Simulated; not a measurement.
Computed results, one entry a study.

```
FeSnCl6, from a guessed structure to a relaxed one
1.0
     3.17657    1.83400    5.66653
    -3.17657    1.83400    5.66653
     0.00000   -3.66799    5.66653
Sn Fe Cl
1 1 6
Direct
  0.00000 0.00000 0.00000
  0.50000 0.50000 0.50000
  0.25824 0.88736 0.59904
  0.88736 0.59904 0.25824
  0.59904 0.25824 0.88736
  0.74176 0.11264 0.40096
  0.11264 0.40096 0.74176
  0.40096 0.74176 0.11264
# method: DFT, PBE, plane-wave PAW, files of the set soft_1, scalar-relativistic, ferromagnetic start, cell and ions relaxed at zero pressure; PAW set soft_1 (and 1 further level or step)
# program: unnamed code
# settings of one run: cutoff 420 eV, 5×5×5 k-mesh, Fermi-Dirac occupations, smearing width 0.05 eV, collinear spin, PAW set soft 1, starting moments 0 3 0 0 0 0 0 0 μB
# cost: 2 runs, 2.5 min in all on 4 threads of Intel Xeon Platinum 8259CL at 2.50GHz (Skylake/Cascade Lake), shared host (the runs of this entry)
# notes: The run is spin-polarised, with a total moment of 4.00 μB a cell (absolute 4.24). Bands cross the Fermi level, so it is a metal or semimetal at this level. Semilocal functionals can close a small real gap, so this isn’t settled for compounds with anions.
# space group, relaxed: R-3
# conventional cell: a = 6.353, b = 6.353, c = 17.000 Å; α = 90.0°, β = 90.0°, γ = 120.0°
# volume per atom: 24.76 Å³ (guess 28.60)
# total moment: 4.00 μB in the cell of 8 atoms
```

[Logs are printed without paths, hosts, clocks, repeated set-up lines and the standing remarks that a program may print on its own settings, such as how far it seeks lower states.]

[Hosts, paths, dates, database ids (printed as entryN), source tags and the programs' standing remarks are cut or masked in the printed files.]
